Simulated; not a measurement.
# Relaxing random alloy of the zinc-blende AlAs-InAs line, x = 0.625 (64 atoms), part 3 of 3

Wanted: the relaxed structure of random alloy of the zinc-blende AlAs-InAs line, x = 0.625 (64 atoms) and its electronic structure.

Kohn-Sham DFT, PBE, PAW (set soft_2), plane waves.

The cell: 12 Al, 32 As and 20 In. The host structure and its lattice constant were typed by rule, without a check against the phase diagram. Only the Γ point is sampled in the main run, in a cell whose shortest periodic width is 12 Å.

So far. Step 3 (Cell and atoms relaxed): The relaxation changed the energy by -44.5 meV/atom, and atoms moved by 0.12 Å r.m.s., 0.22 Å at most. Step 6 (K-mesh 2×2×2): Forces differ from those of the single point at the relaxed geometry by 12 meV/Å r.m.s.; the energy by -69 meV/atom, the pressure by -0.057 GPa and the gap by +0.015 eV. It took 6.1 min and 9 cycles; the reference's time can't be set against it, since the two runs asked for unlike analyses.

## (7) Functional HSE06

HSE06 mixes in a quarter of exact exchange at short range, which counters self-interaction, at a higher cost.

This step: Kohn-Sham DFT, HSE06, PAW (set soft_2), plane waves.

The input, input.yaml:

```yaml
crystal:
  lattice:
    - [12.01486, 0.00143, 0.00112]
    - [0.00143, 12.01718, 0.00232]
    - [0.00112, 0.00232, 12.01481]
  atoms:
    [... the 64 atom lines of step 5 ...]
kpoints:
  mp_grid: { grid: [1, 1, 1] }
hamiltonian:
  xc: hse06
scf:
  occupations: { method: fermi_dirac, width: 0.025 }
output:
  forces: true
  stress: true
  populations: true
  dos:
    method: { smearing: { sigma: 0.08 } }
    de: 0.05
    projected: { site_lists: { Al: [Al], As: [As], In: [In] } }
  eigenvalues: true
```

On the command line:

```console
$ dft run input.yaml --threads 4 --pin off --max-ram 8192MiB --backend cpu --events-out ev --progress --plain --runs-dir out
```

Numbers of over 12 decimals in the logs are rounded to 6 here.

What it wrote:

```text
Warning: output.stress: scf.convergence.dr2_threshold = 1e-7 eV (the SCF's general default) is looser than the 1.6e-9 eV advised for a printed stress (1e-10 eV for each atom of the cell: 64, of which 16 are counted). What an SCF threshold leaves in a stress goes as its square root, and in the free energy as the threshold itself, and one threshold admits the most on a small cell: [...]
Warning: output.stress: scf.exx.energy_threshold = 1e-6 eV is looser than the 1.6e-7 eV advised for a stress under a hybrid functional (1e-8 eV for each atom of the cell: 64, of which 16 are counted). Every SCF of the exchange loop can meet its threshold on dr2 while the loop round them stops early: [...]
[...]
Crystal: 64 atoms, lattice volume = 1734.755 Å³
Basis set: ecut = 420 eV, 33881 PW (Γ), exchange–correlation on 162×162×162 points (8 copies of the dense FFT grid, shifted against one another)
Bands: 466, of which v1, the nominal top of the filled ones, is band 388 counted from 1 (387 counted from 0)
Symmetry: 1 space group operations
[...]
k-points: 1
[...]
SCF iter   1: F=—  HF=-273819.323673 eV  |F-HF|=—  |Δ(HF+E_count)|=         —  Δρ=1.61e-3  dr2=6.28e-2  ethr=1.77e-3  ⟨swp⟩=8.0  Hψ=1974  notcnv=0
[...]
SCF iter   7: F=—  HF=-273819.318650 eV  |F-HF|=—  |Δ(HF+E_count)|=   3.25e-5  Δρ=1.91e-5  dr2=1.48e-5  ethr=4.15e-9  ⟨swp⟩=6.0  Hψ=1050  notcnv=0  defer=12
SCF iter   8: F=-273819.318652 eV  HF=-273819.318654 eV  |F-HF|=2.22e-6  |Δ(HF+E_count)|=   4.07e-6  Δρ=7.50e-6  dr2=3.93e-6  ethr=1.91e-9  ⟨swp⟩=6.0  Hψ=1021  notcnv=0  defer=11
SCF 1 stopped early in 8 iterations: F = -273819.318652 eV  dr2 = 3.93e-6
[...]
the semilocal start has a gap of 0.223 eV: under exact exchange another state, often on complex orbitals, can lie lower than the one that it leads to. A single point with scf.lower_state_search: full and scf.eigensolver.gamma_real: false can look for it
[...]
Exchange kernel: α = 0.2500, screened, ω = 0.2079 Å⁻¹, Wigner–Seitz truncation, v(0) = 979.6841 eV·Å³, q-mesh 1×1×1, nearest image of the exchange supercell L = 12.01 Å, pair-density grid 54×54×54, without the augmentation charges, whose exchange is taken in its separable form (sized by the pseudopotential files, [...]
Frozen-core exchange: fock
SCF iter   1: F=—  HF=-273944.301526 eV  |F-HF|=—  |Δ(HF+E_count)|=         —  Δρ=5.44e-3  dr2=2.93e-1  ethr=5.06e-9  ⟨swp⟩=20.0  Hψ=3699  notcnv=10
[...]
SCF iter   7: F=—  HF=-273944.253574 eV  |F-HF|=—  |Δ(HF+E_count)|=   3.31e-3  Δρ=1.04e-4  dr2=2.07e-4  ethr=5.06e-9  ⟨swp⟩=6.0  Hψ=1918  notcnv=0  defer=2
SCF iter   8: F=-273944.253515 eV  HF=-273944.253520 eV  |F-HF|=4.81e-6  |Δ(HF+E_count)|=   5.40e-5  Δρ=1.67e-5  dr2=1.71e-5  ethr=5.06e-9  ⟨swp⟩=4.0  Hψ=1125  notcnv=0
SCF 2 stopped early in 8 iterations: F = -273944.253515 eV  dr2 = 1.71e-5
  Residual-converged pass: ⟨swp⟩=4.0  Hψ=1309  notcnv=0  max |occ|·‖R‖ = 5.2e-6 eV (tolerance 6.7e-6 eV)  dr2=1.71e-5  dr2_onsite=9.28e-7  max |Δocc| = 7.6e-15
[...]
hybrid outer 1: dexx = +2.419e-1 eV, tail = 9.35e-4 eV
[...]
Frozen-core exchange: fock
SCF iter   1: F=—  HF=-273944.256718 eV  |F-HF|=—  |Δ(HF+E_count)|=         —  Δρ=4.94e-5  dr2=3.58e-5  ethr=6.02e-7  ⟨swp⟩=12.0  Hψ=1146  notcnv=0
[...]
SCF iter   7: F=—  HF=-273944.256754 eV  |F-HF|=—  |Δ(HF+E_count)|=   2.74e-7  Δρ=1.04e-6  dr2=2.84e-8  ethr=5.85e-12  ⟨swp⟩=7.0  Hψ=1473  notcnv=0  defer=28
SCF iter   8: F=-273944.256754 eV  HF=-273944.256754 eV  |F-HF|=2.10e-9  |Δ(HF+E_count)|=   1.30e-8  Δρ=3.65e-7  dr2=3.13e-9  ethr=3.79e-12 (applied; sched 3.40e-12)  ⟨swp⟩=6.0  Hψ=1017  notcnv=0  defer=22
SCF 3 converged in 8 iterations: F = -273944.256754 eV  dr2 = 3.13e-9
[...]
hybrid outer 2: dexx = +1.650e-5 eV, tail = 2.83e-7 eV, Δε = 1.88e-3 eV (about 5.27e-5 eV left of the loop's levels), ΔF = 3.54e-3 eV/Å (tail 5.34e-4)
[...]
Frozen-core exchange: fock
SCF iter   1: F=—  HF=-273944.256754 eV  |F-HF|=—  |Δ(HF+E_count)|=         —  Δρ=7.49e-7  dr2=9.82e-9  ethr=1.82e-10  ⟨swp⟩=20.0  Hψ=1511  notcnv=12
[...]
SCF iter   2: F=-273944.256754 eV  HF=-273944.256754 eV  |F-HF|=2.74e-9  |Δ(HF+E_count)|=  2.33e-10  Δρ=3.34e-7  dr2=3.62e-9  ethr=3.34e-12 (applied; sched 1.19e-12)  ⟨swp⟩=4.0  Hψ=1241  notcnv=0
SCF 4 converged in 2 iterations: F = -273944.256754 eV  dr2 = 3.62e-9
[...]
hybrid SCF converged: 3 outer / 18 inner (+8 warm-up), last move |dexx| = 3.41e-9 eV, tail = 8.31e-9 eV
Stability not checked: this state was not tested for a lower state beside it, because the functional holds exact exchange (a hybrid, or Hartree-Fock), whose exchange loop this test does not read (fock_operator; see scf.lower_state_search)
Free energy (F): -273944.256754 eV
Frozen-core exchange: fock
[...]
Internal energy: -273944.256754 eV  (E = F + TS)
E sigma→0 (E₀):  -273944.256754 eV
Fermi energy:    6.888174 eV
[...]
Σ components = -273944.256754   (vs F -273944.256754, Δ=5.82e-11)
--- Forces (eV/Å), atoms counted from 1 ---
  atom   1  Al     0.02208769    -0.02543455    -0.01772197
  atom   2  As     0.03991199     0.05907454     0.04142586
  atom   3  In    -0.00275500     0.00256722     0.01696142
  atom   4  As    -0.00227414     0.00466837     0.00656614
[...]
atom  64  As     0.05324302    -0.05571064    -0.03900338
  max |Σ_I F_I| component: 3.82e-5 eV/Å
--- Stress (GPa, compression-positive) ---
       -1.904673      -0.004153      -0.006150
       -0.004152      -1.905151      -0.008239
       -0.006150      -0.008239      -1.905568
  P = ⅓ Tr σ = -1.9051 GPa (-19.051 kbar)
--- Band table (eV) ---
[...]
--- Löwdin populations: 64 sites ---
  site symbol       q [e]
     0     Al      2.5657
     1     As     15.3369
     2     In     12.6447
[...]
63     As     15.3339
  spilling = 0.001840 (of n_electrons = 776.000000)
```

Run time: 13 min. Hardware: 4 threads of Arm Neoverse V2, shared host; peak memory 5.8 GiB.

The program notes that the gap was narrow in the semilocal warm-up, the exchange threshold is loose for the stress and the SCF threshold is loose for the stress.

Geometry and reference: those of the single point at the relaxed geometry.

Forces differ from those of the single point at the relaxed geometry by 36 meV/Å r.m.s.; the pressure by -1.9 GPa and the gap by +0.79 eV. It took 13 min and 26 cycles; the reference's time can't be set against it, since the two runs asked for unlike analyses.

Read from the output:

```yaml
free_energy: -273944.2568 eV
free_energy_per_atom: -4280.3790 eV/atom
scf_cycles: 26
pressure: -1.905 GPa
r_m_s_force_component: 0.03639 eV/Å
longest_force: 0.1238 eV/Å
fermi_energy: 6.888 eV
spacing_of_highest_filled_and_lowest_empty_level: 1.012 eV
spilling_of_the_projection: 0.00184
```

Length of the force by element:

```csv
element,coordination,atoms,mean length of the force (eV/Å),spread,least,most
Al,all,12,0.0262,0.0075,0.0131,0.0381
As,all,32,0.0786,0.0316,0.0084,0.124
In,all,20,0.0263,0.0085,0.0131,0.0445
```

Löwdin charges by element (they lack the spilled electrons, 0.022 e an atom on average):

```
element  coordination  atoms  mean charge (e)  spread   least    most
     Al           all     12            0.438  0.0036   0.434   0.444
     As           all     32           -0.343  0.0136  -0.372  -0.320
     In           all     20            0.356  0.0057   0.345   0.368
```

Charge against the make-up of the first shell:

| In neighbours of As | atoms | mean charge (e) |
| --- | --- | --- |
| 0 | 1 | -0.372 |
| 1 | 4 | -0.363 |
| 2 | 10 | -0.35 |
| 3 | 12 | -0.336 |
| 4 | 5 | -0.321 |

Density of states as counts of states in windows of 1 eV (from the Fermi level), total and the larger projections:

```
from (eV)  to (eV)  total  As p  In p  Al p  In s  As s   In d
      -18      -17    0.0   0.0   0.0   0.0   0.0   0.0    0.0
      -17      -16  200.0   0.8   0.2   0.1   0.0   1.3  197.7
      -16      -14    0.0   0.0   0.0   0.0   0.0   0.0    0.0
      -14      -13    2.0   0.0   0.0   0.0   0.4   1.3    0.0
      -13      -12   12.8   0.3   1.4   1.0   1.1   7.6    0.2
      -12      -11   48.7   0.6   6.2   4.3   2.2  32.9    1.2
      -11      -10    0.5   0.0   0.1   0.0   0.0   0.4    0.0
      -10       -7    0.0   0.0   0.0   0.0   0.0   0.0    0.0
       -7       -6   26.0  12.9   0.8   0.6   7.9   0.1    0.0
       -6       -5   24.0  11.6   1.2   1.0   5.5   1.9    0.1
       -5       -4   12.0   6.3   0.1   0.2   2.2   1.8    0.1
       -4       -3   48.3  29.6   9.8   6.9   0.9   0.3    0.1
       -3       -2   23.9  16.7   3.8   3.1   0.0   0.0    0.1
       -2       -1   51.9  39.5   8.7   3.0   0.0   0.0    0.3
       -1        0    6.0   5.3   0.5   0.1   0.0   0.0    0.0
        0        1    2.0   0.1   0.0   0.0   0.8   0.7    0.0
        1        2   15.2   1.2   3.5   2.7   2.7   2.9    0.0
        2        3   30.6   6.3   7.2   4.5   5.8   2.3    0.0
        3        4   22.2   5.2   4.5   2.2   2.8   2.5    0.0
        4        5   42.3  11.0  13.0   7.3   2.4   0.4    0.0
```

The stored curve holds about 456 of the 776 electrons; the rest, give or take the few that broadening carries across the Fermi level, lie in deeper levels below its range.

The levels nearest the highest filled one (over half full), pooled over k-points and spins:

```csv
level less the highest filled one (eV),occupation
-0.752,2
-0.740,2
-0.709,2
-0.019,2
-0.016,2
0,2
1.01,0
1.81,0
1.85,0
1.88,0
1.91,0
2.15,0
```

## (8) Functional r2SCAN (500 eV)

The meta-GGA r2SCAN uses the kinetic energy density as well as the density and its gradient. Besides, the cutoff goes from 420 to 500 eV.

This step: Kohn-Sham DFT, r2SCAN, PAW (set soft_2), plane waves.

input.yaml, as its differences from that of step 7:

```diff
@@ -10,3 +10,3 @@
 hamiltonian:
-  xc: hse06
+  xc: r2scan
 scf:
```

What it wrote:

```text
[...]
Crystal: 64 atoms, lattice volume = 1734.755 Å³
Basis set: ecut = 500 eV, 43833 PW (Γ), exchange–correlation on 360×360×360 points (64 copies of the dense FFT grid, shifted against one another)
Bands: 466, of which v1, the nominal top of the filled ones, is band 388 counted from 1 (387 counted from 0)
Symmetry: 1 space group operations
[...]
k-points: 1
[...]
SCF iter   1: F=—  HF=-274412.993970 eV  |F-HF|=—  |Δ(HF+E_count)|=         —  Δρ=6.15e-3  dr2=6.53e-1  dr2_τ=2.50e-1  ethr=1.77e-3  ⟨swp⟩=6.0  Hψ=1811  notcnv=0  defer=33
[...]
SCF iter   8: F=—  HF=-274413.320271 eV  |F-HF|=—  |Δ(HF+E_count)|=   4.03e-7  Δρ=2.15e-6  dr2=1.49e-7  dr2_τ=2.85e-9  ethr=3.28e-10  ⟨swp⟩=2.0  Hψ=835  notcnv=0  defer=73
SCF iter   9: F=-274413.320271 eV  HF=-274413.320271 eV  |F-HF|=8.56e-9  |Δ(HF+E_count)|=   1.92e-8  Δρ=9.19e-7  dr2=1.70e-8  dr2_τ=3.04e-10  ethr=1.29e-11  ⟨swp⟩=12.0  Hψ=2369  notcnv=0
SCF 1 converged in 9 iterations: F = -274413.320271 eV  dr2 = 1.70e-8
[...]
SCF converged after 9 iterations
Free energy (F): -274413.320271 eV
[...]
Internal energy: -274413.320269 eV  (E = F + TS)
E sigma→0 (E₀):  -274413.320270 eV
Entropy (-TS):   -0.000002 eV (-0.000 meV/atom)
Fermi energy:    6.925568 eV
[...]
Σ components = -274413.320271   (vs F -274413.320271, Δ=0.00e0)
--- Forces (eV/Å), atoms counted from 1 ---
  atom   1  Al     0.02471865    -0.02146597    -0.01411480
  atom   2  As     0.01573524     0.03235827     0.02017391
  atom   3  In    -0.00107970     0.00241921     0.01356641
  atom   4  As     0.00001104     0.00084158     0.00538353
[...]
atom  64  As     0.02939035    -0.03095707    -0.01677224
  max |Σ_I F_I| component: 1.20e-5 eV/Å
--- Stress (GPa, compression-positive) ---
       -1.963366      -0.002363      -0.006735
       -0.002363      -1.959915      -0.007198
       -0.006734      -0.007197      -1.964146
  P = ⅓ Tr σ = -1.9625 GPa (-19.625 kbar)
--- Band table (eV) ---
[...]
--- Löwdin populations: 64 sites ---
  site symbol       q [e]
     0     Al      2.5319
     1     As     15.3564
     2     In     12.6295
[...]
63     As     15.3532
  spilling = 0.001843 (of n_electrons = 776.000000)
```

Elapsed: 72 s, on 4 threads; peak memory 4.9 GiB.

Geometry and reference: those of the single point at the relaxed geometry.

Forces differ from those of the single point at the relaxed geometry by 21 meV/Å r.m.s.; the pressure by -2.0 GPa and the gap by +0.48 eV. It took 72 s and 9 cycles; the reference's time can't be set against it, since the two runs asked for unlike analyses.

## (9) Functional PBEsol

PBEsol restores the gradient expansion of exchange for slowly varying densities and usually gives shorter bonds in solids than PBE.

This step: Kohn-Sham DFT, PBEsol, PAW (set soft_2), plane waves.

input.yaml, as its differences from that of step 8:

```diff
@@ -10,3 +10,3 @@
 hamiltonian:
-  xc: r2scan
+  xc: pbesol
 scf:
```

What it wrote:

```text
[...]
Crystal: 64 atoms, lattice volume = 1734.755 Å³
Basis set: ecut = 420 eV, 33881 PW (Γ), exchange–correlation on 162×162×162 points (8 copies of the dense FFT grid, shifted against one another)
Bands: 466, of which v1, the nominal top of the filled ones, is band 388 counted from 1 (387 counted from 0)
Symmetry: 1 space group operations
[...]
k-points: 1
[...]
SCF iter   1: F=—  HF=-270831.957321 eV  |F-HF|=—  |Δ(HF+E_count)|=         —  Δρ=2.54e-3  dr2=1.84e-1  ethr=1.77e-3  ⟨swp⟩=6.0  Hψ=1796  notcnv=0  defer=32
[...]
SCF iter   7: F=—  HF=-270831.874657 eV  |F-HF|=—  |Δ(HF+E_count)|=   4.54e-7  Δρ=2.00e-6  dr2=1.24e-7  ethr=1.81e-10  ⟨swp⟩=2.0  Hψ=782  notcnv=0  defer=73
SCF iter   8: F=-270831.874657 eV  HF=-270831.874657 eV  |F-HF|=8.15e-10  |Δ(HF+E_count)|=   5.83e-8  Δρ=5.30e-7  dr2=1.03e-8  ethr=1.29e-11  ⟨swp⟩=10.0  Hψ=2217  notcnv=0
SCF 1 converged in 8 iterations: F = -270831.874657 eV  dr2 = 1.03e-8
[...]
SCF converged after 8 iterations
Free energy (F): -270831.874657 eV
[...]
Internal energy: -270831.841576 eV  (E = F + TS)
E sigma→0 (E₀):  -270831.858117 eV
Entropy (-TS):   -0.033080 eV (-0.517 meV/atom)
Fermi energy:    6.750704 eV
[...]
Σ components = -270831.874657   (vs F -270831.874657, Δ=0.00e0)
--- Forces (eV/Å), atoms counted from 1 ---
  atom   1  Al    -0.00843847    -0.00788788     0.00002697
  atom   2  As     0.05752904     0.05771611     0.04612326
  atom   3  In    -0.00379211    -0.00286228     0.00808670
  atom   4  As    -0.00282437     0.00413667    -0.00019291
[...]
atom  64  As     0.05490382    -0.04423395    -0.05257568
  max |Σ_I F_I| component: 5.50e-6 eV/Å
--- Stress (GPa, compression-positive) ---
       -2.224059       0.000438      -0.002120
        0.000438      -2.219444      -0.006757
       -0.002120      -0.006757      -2.224025
  P = ⅓ Tr σ = -2.2225 GPa (-22.225 kbar)
--- Band table (eV) ---
[...]
--- Löwdin populations: 64 sites ---
  site symbol       q [e]
     0     Al      2.5971
     1     As     15.2848
     2     In     12.7081
[...]
63     As     15.2807
  spilling = 0.001672 (of n_electrons = 776.000000)
```

Wall time 33 s (4 threads); peak memory 2.5 GiB.

Geometry and reference: those of the single point at the relaxed geometry.

Forces differ from those of the single point at the relaxed geometry by 31 meV/Å r.m.s.; the pressure by -2.2 GPa and the gap by -0.078 eV.

## (10) What each setting buys

Differences are against the single point at the relaxed geometry (Kohn-Sham DFT, PBE, PAW (set soft_2), plane waves), whose r.m.s. force component is 0.00332 eV/Å. Energies are set beside the reference only for runs with its functional, potentials and electron count. Times are for 4 threads of Arm Neoverse V2, shared host. The reference's time includes grids, which some other runs skip.

| run | Δ force, r.m.s. (meV/Å) | Δ energy (meV/atom) | Δ pressure (GPa) | Δ gap (eV) | cycles | time | host memory (GiB) |
| --- | --- | --- | --- | --- | --- | --- | --- |
| reference | - | - | - | - | 9 | 36 s | 2.5 |
| k-mesh 2×2×2 | 12.4 | -69.2 | -0.0571 | 0.015 | 9 | 6.1 min | 6.2 |
| functional HSE06 | 36.0 | - | -1.91 | 0.794 | 26 | 13 min | 5.8 |
| functional r2SCAN (500 eV) | 20.9 | - | -1.97 | 0.477 | 9 | 72 s | 4.9 |
| functional PBEsol | 30.7 | - | -2.23 | -0.0783 | 8 | 33 s | 2.5 |

## (11) Outcome

| Property | Result |
| --- | --- |
| energy change in the relaxation | -44.5 meV/atom |
| r.m.s. displacement | 0.122 Å |
| largest displacement | 0.224 Å |
| free energy per atom | -4278.4265 eV/atom |
| density | 4.803 g/cm³ |
| pressure | 0.00366 GPa |
| r.m.s. force component | 0.00332 eV/Å |
| gap (highest filled to lowest empty level) | 0.2176 eV |
| wall time of the 7 DFT runs | 23 min |

In words: Relaxation lowers the energy by 44.5 meV/atom and moves atoms by 0.12 Å r.m.s.; the r.m.s. force component goes from 0.48 to 0.0033 eV/Å. Displacements are taken in the final cell, so they leave out its strain. By the final cutoffs no bond was broken or made. The cell shrank by 0.5 % in volume. First to last step the energy falls by 2.848 eV, across changes of basis; the largest move, 0.22 Å, is that of As24. The As-Al bonds change most in mean length: from 2.604 Å (spread 0.026) to 2.508 Å (spread 0.022). With the cutoffs above, all Al atoms have 4, all As atoms have 4 and all In atoms have 4 bonded neighbours. Between filled and empty levels lie 0.218 eV (at Γ alone); a semilocal functional tends to put such gaps too low.

Among the changes of functional, dispersion, potentials or spin set against this reference, functional HSE06 moves the forces most, by 36 meV/Å r.m.s. The gap changes by +0.79 eV with HSE06.

[Logs are printed without paths, hosts, clocks, repeated set-up lines and the standing remarks that a program may print on its own settings, such as how far it seeks lower states.]

[Hosts, paths, dates, database ids (printed as entryN), source tags and the programs' standing remarks are cut or masked in the printed files.]
